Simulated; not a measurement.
# Calculated records

## Core levels around P_B in BP (F-43m)

The cell holds 64 atoms: 31 B and 33 P. Its edges and angles: a = 8.982 Å, b = 8.982 Å, c = 8.982 Å, α = 90.0°, β = 90.0°, γ = 90.0°. It derives from BP (space group F-43m). Nearest the centre at fractional (0.500, 0.500, 0.500): P57 at 0.00 Å, P46 at 2.20 Å, P31 at 2.20 Å, P53 at 2.21 Å, P8 at 2.21 Å, B59 at 3.21 Å, B42 at 3.21 Å, B58 at 3.21 Å.

- method: plane-wave PAW DFT, LDA; core-level binding energies by total-energy differences with a full core hole, atom by atom
- program: unnamed code
- settings: cutoff 420 eV, 1×1×1 k-mesh, smearing width 0.01 eV, host energy dense -438.319 eV/atom, host miss at planned k 0.110397 eV/atom, planned k 1x1x1 Gamma-centred, labelled P_a: 21, B_b: 0, P_c: 56, P_d: 45, B_e: 58, P_f: 60, B_g: 48, PAW set soft 2, cell from the host's, relaxed in a run of its own
- cost: 1 run, 2.3 min in all on 4 threads of Arm Neoverse N1, shared host (the runs of this entry)
- notes: One k-point samples the zone, so gaps and level spacings can miss the band edges. What this leaves open: sampling at the zone centre alone can move energies of charged and open-shell states by tenths of an eV or more in cells of this size; the images are only 9.0 Å apart; LDA makes the gap too small and tends to spread out bound carriers.
- shift of P 2p on P57, 0.0 Å from the centre: +0.31 eV
- shift of B 1s on B59, 3.2 Å from the centre: +0.21 eV
- shift of P 2p on P46, 2.2 Å from the centre: +0.15 eV
- shift of P 2p on P61, 3.7 Å from the centre: +0.07 eV

The largest shift is +0.31 eV, on P57: a higher binding energy, as for an atom that has lost valence charge or screens less. Total-energy differences hold the final-state screening. The far atom is only some ångströms off, so it stands for the bulk roughly; holes see their images.

[Hosts, paths, dates, database ids (printed as entryN), source tags and the programs' standing remarks are cut or masked in the printed files.]
